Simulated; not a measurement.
## Transmission past a defect: SiC wire along [110], 4 atoms a period, H-terminated, Mn in place of one edge or surface Si

Aim: how much does this defect scatter, and at which energies?

Method: DFT PBE, plane waves, PAW; relaxation of a wire's period, in the first sound run; inputs show where later runs differ.

## (1) The structure

The cell holds 10 atoms: 6 H, 2 Si and 2 C. Cell: a = 11.580 Å, b = 10.749 Å, c = 3.097 Å, α = 90.0°, β = 90.0°, γ = 90.0°. Vacuum lies along a and b. The structure's axis is c.

Coordinates:

```cif
data_structure
_symmetry_space_group_name_H-M 'P 1'
_symmetry_Int_Tables_number 1
_cell_length_a 11.5800
_cell_length_b 10.7490
_cell_length_c 3.0971
_cell_angle_alpha 90.000
_cell_angle_beta 90.000
_cell_angle_gamma 90.000
_cell_volume 385.51
loop_
_atom_site_label
_atom_site_type_symbol
_atom_site_fract_x
_atom_site_fract_y
_atom_site_fract_z
_atom_site_occupancy
H1 H 0.29361 0.53963 0.00000 1
Si2 Si 0.36690 0.42797 0.00000 1
C3 C 0.65058 0.57204 0.00000 1
H4 H 0.70642 0.65711 0.00000 1
H5 H 0.70642 0.48696 0.00000 1
C6 C 0.46146 0.42797 0.50000 1
H7 H 0.48273 0.68370 0.50000 1
H8 H 0.51730 0.34289 0.50000 1
Si9 Si 0.55602 0.57204 0.50000 1
H10 H 0.29361 0.31631 0.00000 1
```

## (2) Relaxing the period

Band widths follow the bond lengths, so the wire is relaxed first. The atoms and the third cell vector are free; the box across stays fixed as vacuum. A Fermi-Dirac smearing is set since the result may be a metal. The pressure printed is a third of the stress's trace over the whole box, vacuum included; only the stress along the axis is relaxed.

Contents of input.yaml:

```yaml
crystal:
  lattice:
    - [11.58, 0.0, 0.0]
    - [0.0, 10.749, 0.0]
    - [0.0, 0.0, 3.0971277016]
  atoms:
    - { symbol: H, position: [0.293609672, 0.539631589, 0.0] }
    - { symbol: Si, position: [0.36690025, 0.427970041, 0.0] }
    - { symbol: C, position: [0.650579007, 0.572035894, 0.0] }
    - { symbol: H, position: [0.706419447, 0.657111359, 0.0] }
    - { symbol: H, position: [0.706419447, 0.486960429, 0.0] }
    - { symbol: C, position: [0.461459836, 0.427970041, 0.5] }
    - { symbol: H, position: [0.482728843, 0.683697442, 0.5] }
    - { symbol: H, position: [0.517300276, 0.342894577, 0.5] }
    - { symbol: Si, position: [0.556019421, 0.572035894, 0.5] }
    - { symbol: H, position: [0.293609672, 0.316308494, 0.0] }
kpoints:
  mp_grid: { grid: [1, 1, 26] }
scf:
  occupations: { method: fermi_dirac, width: 0.05 }
hamiltonian:
  xc: pbe
relax:
  cell: { fix: [a, b, alpha, beta, gamma] }
  max_steps: 60
```

The run is started by

```sh
$ dft run input.yaml --threads 4 --pin off --max-ram 16384MiB --backend cpu --events-out ev --progress --plain --runs-dir out
```

Numbers of over 12 decimals in the logs are rounded to 6 here.

What it wrote:

```text
Engine: dft, aarch64-unknown-linux-gnu
Pseudopotentials: kind: paw
Pseudopotential: H, paw, valence charge 1, recommended cutoff 420 eV (normal), H.paw
Pseudopotential: Si, paw, valence charge 4, recommended cutoff 420 eV (normal), Si.paw
Pseudopotential: C, paw, valence charge 4, recommended cutoff 420 eV (normal), C.paw
Functional definition: PBE
  parameter kappa = 0.804
  parameter beta = 0.066725
  exchange = pbe_x(kappa = kappa, mu = beta*pi^2/3)
  correlation = pbe_c(beta = beta)
Crystal: 10 atoms, lattice volume = 385.510 Å³
Basis set: ecut = 420 eV, 7511 PW (Γ), exchange–correlation on 160×144×48 points (8 copies of the dense FFT grid, shifted against one another)
Bands: 21, of which v1, the nominal top of the filled ones, is band 11 counted from 1 (10 counted from 0)
Symmetry: 2 space group operations
Space group: Pm (ITA 6), of the structure as read, at distance tolerance 7.3e-5 Å
k-points: 14 of 26
Non-local potential: H, projectors of the file, l = 0: 2, l = 1: 1
Non-local potential: Si, projectors of the file, l = 0: 2, l = 1: 2, l = 2: 2
Non-local potential: C, projectors of the file, l = 0: 2, l = 1: 2, l = 2: 1
PAW form: soft (Blöchl's): semilocal exchange-correlation on the pseudo side does not see the compensation charge
PAW one-centre angular grid: H, 110 points (default); XC on 64 Gauss nodes
PAW one-centre angular grid: Si, 110 points (default); XC on 64 Gauss nodes
PAW one-centre angular grid: C, 110 points (default); XC on 64 Gauss nodes
Initial density: superposition of atomic densities (neutral atoms: chi_scale 0, normalization atom), corrected by the library's trained network
Initial wavefunctions: pseudopotential atomic-orbital guess
Functional: x = pbe(κ = 0.804, μ = 0.219515), c = pbe(β = 0.066725)
SCF iter   1: F=—  HF=-1869.846029 eV  |F-HF|=—  |Δ(HF+E_count)|=         —  Δρ=1.97e-3  dr2=2.27e-2  ethr=1.77e-3  ⟨swp⟩=8.4  Hψ=2187  notcnv=0  defer=7
preconditioner: auto → Resta (q_TF=auto, 1.693 Å⁻¹)  ε∞=1.6  [insulator: Δε(μ)=4.254 eV  Ē_g=11.347 eV  σ=0.050 eV  W_gap=1.00  n_scr=26 (ndim 8)  ℏωp=8.9 eV  f_vac=0.658  D(μ)=0.00/eV (n_scr^D=0)  ε∞_Penn≈1.6  vacuum switching on, ρ_ref=9.3e-3 e/Å³]
SCF iter   2: F=—  HF=-1869.851163 eV  |F-HF|=—  |Δ(HF+E_count)|=   5.13e-3  Δρ=8.08e-4  dr2=3.86e-3  ethr=1.03e-4  ⟨swp⟩=2.3  Hψ=587  notcnv=0  defer=61
SCF iter   3: F=—  HF=-1869.852786 eV  |F-HF|=—  |Δ(HF+E_count)|=   1.62e-3  Δρ=3.46e-4  dr2=7.13e-4  ethr=1.75e-5  ⟨swp⟩=2.1  Hψ=418  notcnv=0  defer=61
SCF iter   4: F=—  HF=-1869.853570 eV  |F-HF|=—  |Δ(HF+E_count)|=   7.85e-4  Δρ=7.57e-5  dr2=3.80e-5  ethr=3.24e-6  ⟨swp⟩=2.4  Hψ=444  notcnv=0  defer=61
SCF iter   5: F=—  HF=-1869.853623 eV  |F-HF|=—  |Δ(HF+E_count)|=   5.27e-5  Δρ=3.02e-5  dr2=3.77e-6  ethr=1.73e-7  ⟨swp⟩=2.4  Hψ=431  notcnv=0  defer=61
SCF iter   6: F=—  HF=-1869.853624 eV  |F-HF|=—  |Δ(HF+E_count)|=   9.58e-7  Δρ=8.60e-6  dr2=2.35e-7  ethr=1.71e-8  ⟨swp⟩=2.1  Hψ=367  notcnv=0  defer=61
SCF iter   7: F=-1869.853624 eV  HF=-1869.853624 eV  |F-HF|=8.94e-9  |Δ(HF+E_count)|=   1.64e-7  Δρ=2.69e-6  dr2=3.48e-8  ethr=4.55e-10  ⟨swp⟩=5.0  Hψ=937  notcnv=0
SCF 1 converged in 7 iterations: F = -1869.853624 eV  dr2 = 3.48e-8
  greatest PAW one-centre occupation: 0.644 electrons in one spin orbital (limit 2), on the C atom at site 2 (counted from 0), in its partial waves of l = 0
relax step   1: F+E_penalty+E_count = -1869.85362399 eV  Δ(F+E_penalty+E_count) = +0.000e0 eV  max|allowed force component| = 1.146e0 eV/Å  Δτ_max = 0.0000 Å  P = -0.012 GPa  Ω = 385.510 Å³  fix = [a, b, alpha, beta, gamma]  reactions: a -0.282, b -0.144 GPa; gamma -0.138 GPa/rad  (7 SCF iters, dr2 threshold 1.00e-7 eV, accepted)
Crystal: 10 atoms, lattice volume = 392.795 Å³
Basis set: ecut = 420 eV, 7667 PW (Γ), exchange–correlation on 160×144×48 points (8 copies of the dense FFT grid, shifted against one another)
Initial density: handed on by an earlier stage of this run
Initial wavefunctions: those handed on with the density
iter 1 solved again at ethr=1.92e-4 eV; its pass at ethr=3.10e-3 eV (dr2=4.23e-2 eV) is discarded
SCF iter   1: F=—  HF=-1869.944362 eV  |F-HF|=—  |Δ(HF+E_count)|=         —  Δρ=3.23e-3  dr2=4.42e-2  ethr=1.92e-4  ⟨swp⟩=1.8  Hψ=1887  notcnv=0
preconditioner: auto → Resta (q_TF=auto, 1.688 Å⁻¹)  ε∞=1.6  [insulator: Δε(μ)=4.581 eV  Ē_g=11.377 eV  σ=0.050 eV  W_gap=1.00  n_scr=26 (ndim 8)  ℏωp=8.8 eV  f_vac=0.672  D(μ)=0.00/eV (n_scr^D=0)  ε∞_Penn≈1.6  vacuum switching on, ρ_ref=9.4e-3 e/Å³]
SCF iter   2: F=—  HF=-1869.933325 eV  |F-HF|=—  |Δ(HF+E_count)|=   1.10e-2  Δρ=1.51e-3  dr2=5.59e-3  ethr=1.92e-4  ⟨swp⟩=3.5  Hψ=547  notcnv=0
SCF iter   3: F=—  HF=-1869.932753 eV  |F-HF|=—  |Δ(HF+E_count)|=   5.72e-4  Δρ=4.49e-4  dr2=5.60e-4  ethr=2.54e-5  ⟨swp⟩=2.3  Hψ=454  notcnv=0
SCF iter   4: F=—  HF=-1869.932807 eV  |F-HF|=—  |Δ(HF+E_count)|=   5.41e-5  Δρ=7.04e-5  dr2=1.43e-5  ethr=2.54e-6  ⟨swp⟩=2.2  Hψ=430  notcnv=0
SCF iter   5: F=—  HF=-1869.932812 eV  |F-HF|=—  |Δ(HF+E_count)|=   4.95e-6  Δρ=2.46e-5  dr2=2.69e-6  ethr=4.55e-9  ⟨swp⟩=6.0  Hψ=1015  notcnv=0
SCF iter   6: F=-1869.932812 eV  HF=-1869.932812 eV  |F-HF|=2.16e-8  |Δ(HF+E_count)|=   4.12e-7  Δρ=5.78e-6  dr2=1.18e-7  ethr=4.55e-9  ⟨swp⟩=5.1  Hψ=933  notcnv=0
SCF 2 converged in 6 iterations: F = -1869.932812 eV  dr2 = 1.18e-7
  greatest PAW one-centre occupation: 0.648 electrons in one spin orbital (limit 2), on the C atom at site 2 (counted from 0), in its partial waves of l = 0
relax step   2: F+E_penalty+E_count = -1869.93281175 eV  Δ(F+E_penalty+E_count) = -7.919e-2 eV  max|allowed force component| = 1.736e-1 eV/Å  Δτ_max = 0.0522 Å  P = -0.062 GPa  Ω = 392.795 Å³  energy of the carried Pulay correction = -2.810e-3 eV  fix = [a, b, alpha, beta, gamma]  reactions: a +0.008, b +0.108 GPa; gamma +0.151 GPa/rad  (6 SCF iters, dr2 threshold 1.00e-6 eV, accepted)
Crystal: 10 atoms, lattice volume = 391.500 Å³
Basis set: ecut = 420 eV, 7631 PW (Γ), exchange–correlation on 160×144×48 points (8 copies of the dense FFT grid, shifted against one another)
iter 1 solved again at ethr=2.57e-5 eV; its pass at ethr=3.10e-3 eV (dr2=5.65e-3 eV) is discarded
SCF iter   1: F=—  HF=-1869.943341 eV  |F-HF|=—  |Δ(HF+E_count)|=         —  Δρ=1.24e-3  dr2=5.98e-3  ethr=2.57e-5  ⟨swp⟩=2.4  Hψ=1684  notcnv=0
preconditioner: auto → Resta (q_TF=auto, 1.689 Å⁻¹)  ε∞=1.6  [insulator: Δε(μ)=4.660 eV  Ē_g=11.424 eV  σ=0.050 eV  W_gap=1.00  n_scr=26 (ndim 8)  ℏωp=8.8 eV  f_vac=0.666  D(μ)=0.00/eV (n_scr^D=0)  ε∞_Penn≈1.6  vacuum switching on, ρ_ref=9.5e-3 e/Å³]
SCF iter   2: F=—  HF=-1869.941834 eV  |F-HF|=—  |Δ(HF+E_count)|=   1.51e-3  Δρ=5.30e-4  dr2=6.36e-4  ethr=2.57e-5  ⟨swp⟩=2.1  Hψ=409  notcnv=0
SCF iter   3: F=—  HF=-1869.941795 eV  |F-HF|=—  |Δ(HF+E_count)|=   3.88e-5  Δρ=2.13e-4  dr2=9.79e-5  ethr=2.89e-6  ⟨swp⟩=2.2  Hψ=429  notcnv=0
SCF iter   4: F=—  HF=-1869.941792 eV  |F-HF|=—  |Δ(HF+E_count)|=   3.73e-6  Δρ=3.45e-5  dr2=4.02e-6  ethr=4.45e-7  ⟨swp⟩=2.9  Hψ=476  notcnv=0
SCF iter   5: F=-1869.941791 eV  HF=-1869.941791 eV  |F-HF|=5.17e-8  |Δ(HF+E_count)|=   2.25e-7  Δρ=1.03e-5  dr2=3.26e-7  ethr=4.55e-9  ⟨swp⟩=5.0  Hψ=934  notcnv=0
SCF 3 converged in 5 iterations: F = -1869.941791 eV  dr2 = 3.26e-7
relax step   3: F+E_penalty+E_count = -1869.94179143 eV  Δ(F+E_penalty+E_count) = -8.980e-3 eV  max|allowed force component| = 4.137e-2 eV/Å  Δτ_max = 0.0201 Å  P = -0.063 GPa  Ω = 391.500 Å³  energy of the carried Pulay correction = -2.314e-3 eV  fix = [a, b, alpha, beta, gamma]  reactions: a -0.031, b -0.017 GPa; gamma +0.011 GPa/rad  (5 SCF iters, dr2 threshold 1.00e-6 eV, accepted)
[...]
relax step   4: F+E_penalty+E_count = -1869.94374245 eV  Δ(F+E_penalty+E_count) = -1.951e-3 eV  max|allowed force component| = 1.055e-1 eV/Å  Δτ_max = 0.0272 Å  P = +0.007 GPa  Ω = 390.366 Å³  energy of the carried Pulay correction = -1.879e-3 eV  fix = [a, b, alpha, beta, gamma]  reactions: a +0.002, b -0.042 GPa; gamma -0.012 GPa/rad  (6 SCF iters, dr2 threshold 1.07e-7 eV, accepted)
[...]
relax step   5: F+E_penalty+E_count = -1869.94440838 eV  Δ(F+E_penalty+E_count) = -6.659e-4 eV  max|allowed force component| = 2.210e-2 eV/Å  Δτ_max = 0.0240 Å  P = +0.012 GPa  Ω = 390.649 Å³  energy of the carried Pulay correction = -1.988e-3 eV  fix = [a, b, alpha, beta, gamma]  reactions: a +0.018, b +0.018 GPa; gamma -0.000 GPa/rad  (5 SCF iters, dr2 threshold 6.96e-7 eV, accepted)
[...]
relax step   6: F+E_penalty+E_count = -1869.94454336 eV  Δ(F+E_penalty+E_count) = -1.350e-4 eV  max|allowed force component| = 9.508e-3 eV/Å  Δτ_max = 0.0127 Å  P = -0.005 GPa  Ω = 390.653 Å³  energy of the carried Pulay correction = -1.989e-3 eV  fix = [a, b, alpha, beta, gamma]  reactions: a -0.009, b -0.006 GPa; gamma +0.003 GPa/rad  (6 SCF iters, dr2 threshold 3.05e-8 eV, accepted)
Initial wavefunctions: pseudopotential atomic-orbital guess (no wavefunctions were taken with the density)
iter 1 solved again at ethr=1.89e-6 eV; its pass at ethr=3.10e-3 eV (dr2=4.15e-4 eV) is discarded
SCF iter   1: F=—  HF=-1869.945358 eV  |F-HF|=—  |Δ(HF+E_count)|=         —  Δρ=6.60e-5  dr2=9.27e-7  ethr=1.89e-6  ⟨swp⟩=3.5  Hψ=2982  notcnv=0
eigensolver tolerance schedule: the retry pair's looser diagonalisation over-reported the residual by 447.22 of it (diagonalisation noise at 0.37 of the residual, at the tolerance the schedule requests for it); recorded, not acted on — ethr = c·dr2/N_el stays at c = 1.0e-1
preconditioner: auto → Resta (q_TF=auto, 1.689 Å⁻¹)  ε∞=1.6  [insulator: Δε(μ)=4.620 eV  Ē_g=11.425 eV  σ=0.050 eV  W_gap=1.00  n_scr=26 (ndim 8)  ℏωp=8.8 eV  f_vac=0.666  D(μ)=0.00/eV (n_scr^D=0)  ε∞_Penn≈1.6  vacuum switching on, ρ_ref=9.5e-3 e/Å³]
SCF iter   2: F=—  HF=-1869.946367 eV  |F-HF|=—  |Δ(HF+E_count)|=   1.01e-3  Δρ=3.32e-5  dr2=2.20e-7  ethr=4.21e-9  ⟨swp⟩=2.6  Hψ=518  notcnv=0
SCF iter   3: F=—  HF=-1869.946863 eV  |F-HF|=—  |Δ(HF+E_count)|=   4.96e-4  Δρ=6.81e-6  dr2=4.18e-8  ethr=9.98e-10  ⟨swp⟩=2.6  Hψ=556  notcnv=0
SCF iter   4: F=—  HF=-1869.946897 eV  |F-HF|=—  |Δ(HF+E_count)|=   3.39e-5  Δρ=8.77e-7  dr2=2.33e-9  ethr=1.90e-10  ⟨swp⟩=2.0  Hψ=447  notcnv=0
SCF iter   5: F=—  HF=-1869.946898 eV  |F-HF|=—  |Δ(HF+E_count)|=   8.44e-7  Δρ=2.47e-7  dr2=4.15e-10  ethr=1.06e-11  ⟨swp⟩=2.7  Hψ=494  notcnv=0
SCF iter   6: F=-1869.946898 eV  HF=-1869.946898 eV  |F-HF|=5.60e-10  |Δ(HF+E_count)|=  5.81e-10  Δρ=8.55e-8  dr2=3.23e-11  ethr=1.00e-12  ⟨swp⟩=5.6  Hψ=956  notcnv=0
SCF 7 converged in 6 iterations: F = -1869.946898 eV  dr2 = 3.23e-11
relax step   7: F+E_penalty+E_count = -1869.94689773 eV  Δ(F+E_penalty+E_count) = -2.354e-3 eV  max|allowed force component| = 9.572e-3 eV/Å  Δτ_max = 0.0000 Å  P = +0.002 GPa  Ω = 390.653 Å³  fix = [a, b, alpha, beta, gamma]  reactions: a -0.005, b -0.007 GPa; gamma +0.000 GPa/rad  stress off target by 1.84e-2 GPa on what of the cell is left free  SCF on the basis re-selected at this cell (its energy is not comparable with the rows above)  (6 SCF iters)
basis re-selected at this cell: Δ(F+E_penalty+E_count) = -2.354e-3 eV, ΔP = +0.007 GPa vs the last step (what re-selecting the basis moved, of the pressure what is left beyond the Pulay correction that the steps carried, after the strain that the cell walked since its last selection, with what the two solves' SCF thresholds leave and, on support functions, any second-order correction that the steps lacked; it is no m [...]
SCF converged after 6 iterations
Free energy (F): -1869.946898 eV
Harris-Foulkes:  -1869.946898 eV  (|F-HF|=5.60e-10)
Internal energy: -1869.946898 eV  (E = F + TS)
E sigma→0 (E₀):  -1869.946898 eV
Fermi energy:    -1.755733 eV
--- Per-component energies (eV) ---
  E_band       = -193.812623
  E_kinetic    = 347.631594
  E_local      = -2663.210072  (includes V_loc(G=0)·N_el)
  E_nonlocal   = 114.594130
  E_hartree    = 1156.786128
  E_xc         = -261.718883
  E_vxc        = -283.611264  (∫ρ·V_xc dr)
  E_paw        = -1227.737184  (= ΣΔE_a)
  E_vpaw       = -22.781550  (= ΣTr[D̂ρ^β])
  E_aug_tail   = -0.007774  (compensation charges beyond the density's cutoff)
  E_ewald      = 663.715164
  E_smearing   = -0.000000  (= −TS)
  E_closure    = 0.000000  (closes the sum)
  Σ components = -1869.946898   (vs F -1869.946898, Δ=0.00e0)
--- Forces (eV/Å), atoms counted from 1 ---
  atom   1  H     -0.00194125    -0.00174805     0.00000000
  atom   2  Si    -0.00023418    -0.00147423     0.00000000
  atom   3  C      0.00367726    -0.00957231     0.00000000
  atom   4  H     -0.00146173    -0.00005544     0.00000000
  atom   5  H     -0.00143566     0.00335045     0.00000000
  atom   6  C      0.00135526    -0.00028381     0.00000000
  atom   7  H      0.00224464    -0.00120162     0.00000000
  atom   8  H     -0.00079009     0.00277241     0.00000000
  atom   9  Si    -0.00065697     0.00626164     0.00000000
  atom  10  H     -0.00075553     0.00195141     0.00000000
  max |Σ_I F_I| component: 1.74e-6 eV/Å
--- Stress (GPa, compression-positive) ---
       -0.004590      -0.000458       0.000000
       -0.000458      -0.006797       0.000000
        0.000000       0.000000       0.018399
  P = ⅓ Tr σ = 0.0023 GPa (0.023 kbar)
--- Relaxed structure (6 steps of the walk, 6 accepted, 1 SCFs on fresh bases) ---
  F+E_penalty+E_count = -1869.94689773 eV   max|allowed force component| = 9.572e-3 eV/Å   (the final SCF, on the basis selected at the relaxed cell)
  cell:  # Å, volume = 390.6532 Å³
    - [11.58, 0, 0.0]
    - [0, 10.749, 0.0]
    - [0.0, 0.0, 3.138447]
  atoms:
    - { symbol: H, position: [0.287120, 0.537065, 0.0] }
    - { symbol: Si, position: [0.367590, 0.428076, 0.0] }
    - { symbol: C, position: [0.650618, 0.570227, 0.0] }
    - { symbol: H, position: [0.707816, 0.652153, 0.0] }
    - { symbol: H, position: [0.706843, 0.487419, 0.0] }
    - { symbol: C, position: [0.458408, 0.433442, 0.5] }
    - { symbol: H, position: [0.488619, 0.687049, 0.5] }
    - { symbol: H, position: [0.511972, 0.348164, 0.5] }
    - { symbol: Si, position: [0.560481, 0.570918, 0.5] }
    - { symbol: H, position: [0.295579, 0.312102, 0.0] }
```

Wall time 17 s (4 threads of Arm Neoverse V1, shared host); peak memory 0.6 GiB; 64 s of CPU time.

The steps of the relaxation:

| step | energy less that of the first step (eV) | largest force component (eV/Å) | pressure (GPa) | volume (Å³) |
| --- | --- | --- | --- | --- |
| 1 | 0.0000 | 1.1462 | -0.01 | 385.51 |
| 2 | -0.0792 | 0.1736 | -0.06 | 392.80 |
| 3 | -0.0882 | 0.0414 | -0.06 | 391.50 |
| 4 | -0.0901 | 0.1055 | 0.01 | 390.37 |
| 5 | -0.0908 | 0.0221 | 0.01 | 390.65 |
| 6 | -0.0909 | 0.0095 | -0.01 | 390.65 |
| 7* | -0.0933 | 0.0096 | 0.00 | 390.65 |

Relaxation steps marked * repeat the geometry before them on a plane-wave basis chosen anew for their cell, so energy and pressure can jump there.

The run keeps the 2 symmetry operations that it works with, so distortions that break them were not tested.

| cell as run | before | after | change |
| --- | --- | --- | --- |
| c (Å) | 3.097 | 3.138 | +1.3 % |

The atoms that moved most (Å, along periodic axes as changes of fractional coordinates times the final cell, across vacuum about the mean position):

| atom | dx | dy | dz | length |
| --- | --- | --- | --- | --- |
| H8 | -0.062 | 0.057 | 0.000 | 0.084 |
| H1 | -0.075 | -0.028 | 0.000 | 0.080 |
| H7 | 0.068 | 0.036 | 0.000 | 0.077 |
| C6 | -0.035 | 0.059 | 0.000 | 0.069 |
| H4 | 0.016 | -0.053 | 0.000 | 0.056 |
| Si9 | 0.052 | -0.012 | 0.000 | 0.053 |
| H10 | 0.023 | -0.045 | 0.000 | 0.051 |
| C3 | 0.000 | -0.019 | 0.000 | 0.019 |

Final coordinates:

```cif
data_structure
_symmetry_space_group_name_H-M 'P 1'
_symmetry_Int_Tables_number 1
_cell_length_a 11.5800
_cell_length_b 10.7490
_cell_length_c 3.1384
_cell_angle_alpha 90.000
_cell_angle_beta 90.000
_cell_angle_gamma 90.000
_cell_volume 390.65
loop_
_atom_site_label
_atom_site_type_symbol
_atom_site_fract_x
_atom_site_fract_y
_atom_site_fract_z
_atom_site_occupancy
H1 H 0.28712 0.53707 0.00000 1
Si2 Si 0.36759 0.42808 0.00000 1
C3 C 0.65062 0.57023 0.00000 1
H4 H 0.70782 0.65215 0.00000 1
H5 H 0.70684 0.48742 0.00000 1
C6 C 0.45841 0.43344 0.50000 1
H7 H 0.48862 0.68705 0.50000 1
H8 H 0.51197 0.34816 0.50000 1
Si9 Si 0.56048 0.57092 0.50000 1
H10 H 0.29558 0.31210 0.00000 1
```

Numbers from this step:

```yaml
cell_length_along_the_wire: 3.138 Å
```

The cell's length comes to 3.138 Å with spin left out.

(Continued in part 2 of 5.)

[Logs are printed without paths, hosts, clocks, repeated set-up lines and the standing remarks that a program may print on its own settings, such as how far it seeks lower states.]

[Hosts, paths, dates, database ids (printed as entryN), source tags and the programs' standing remarks are cut or masked in the printed files.]
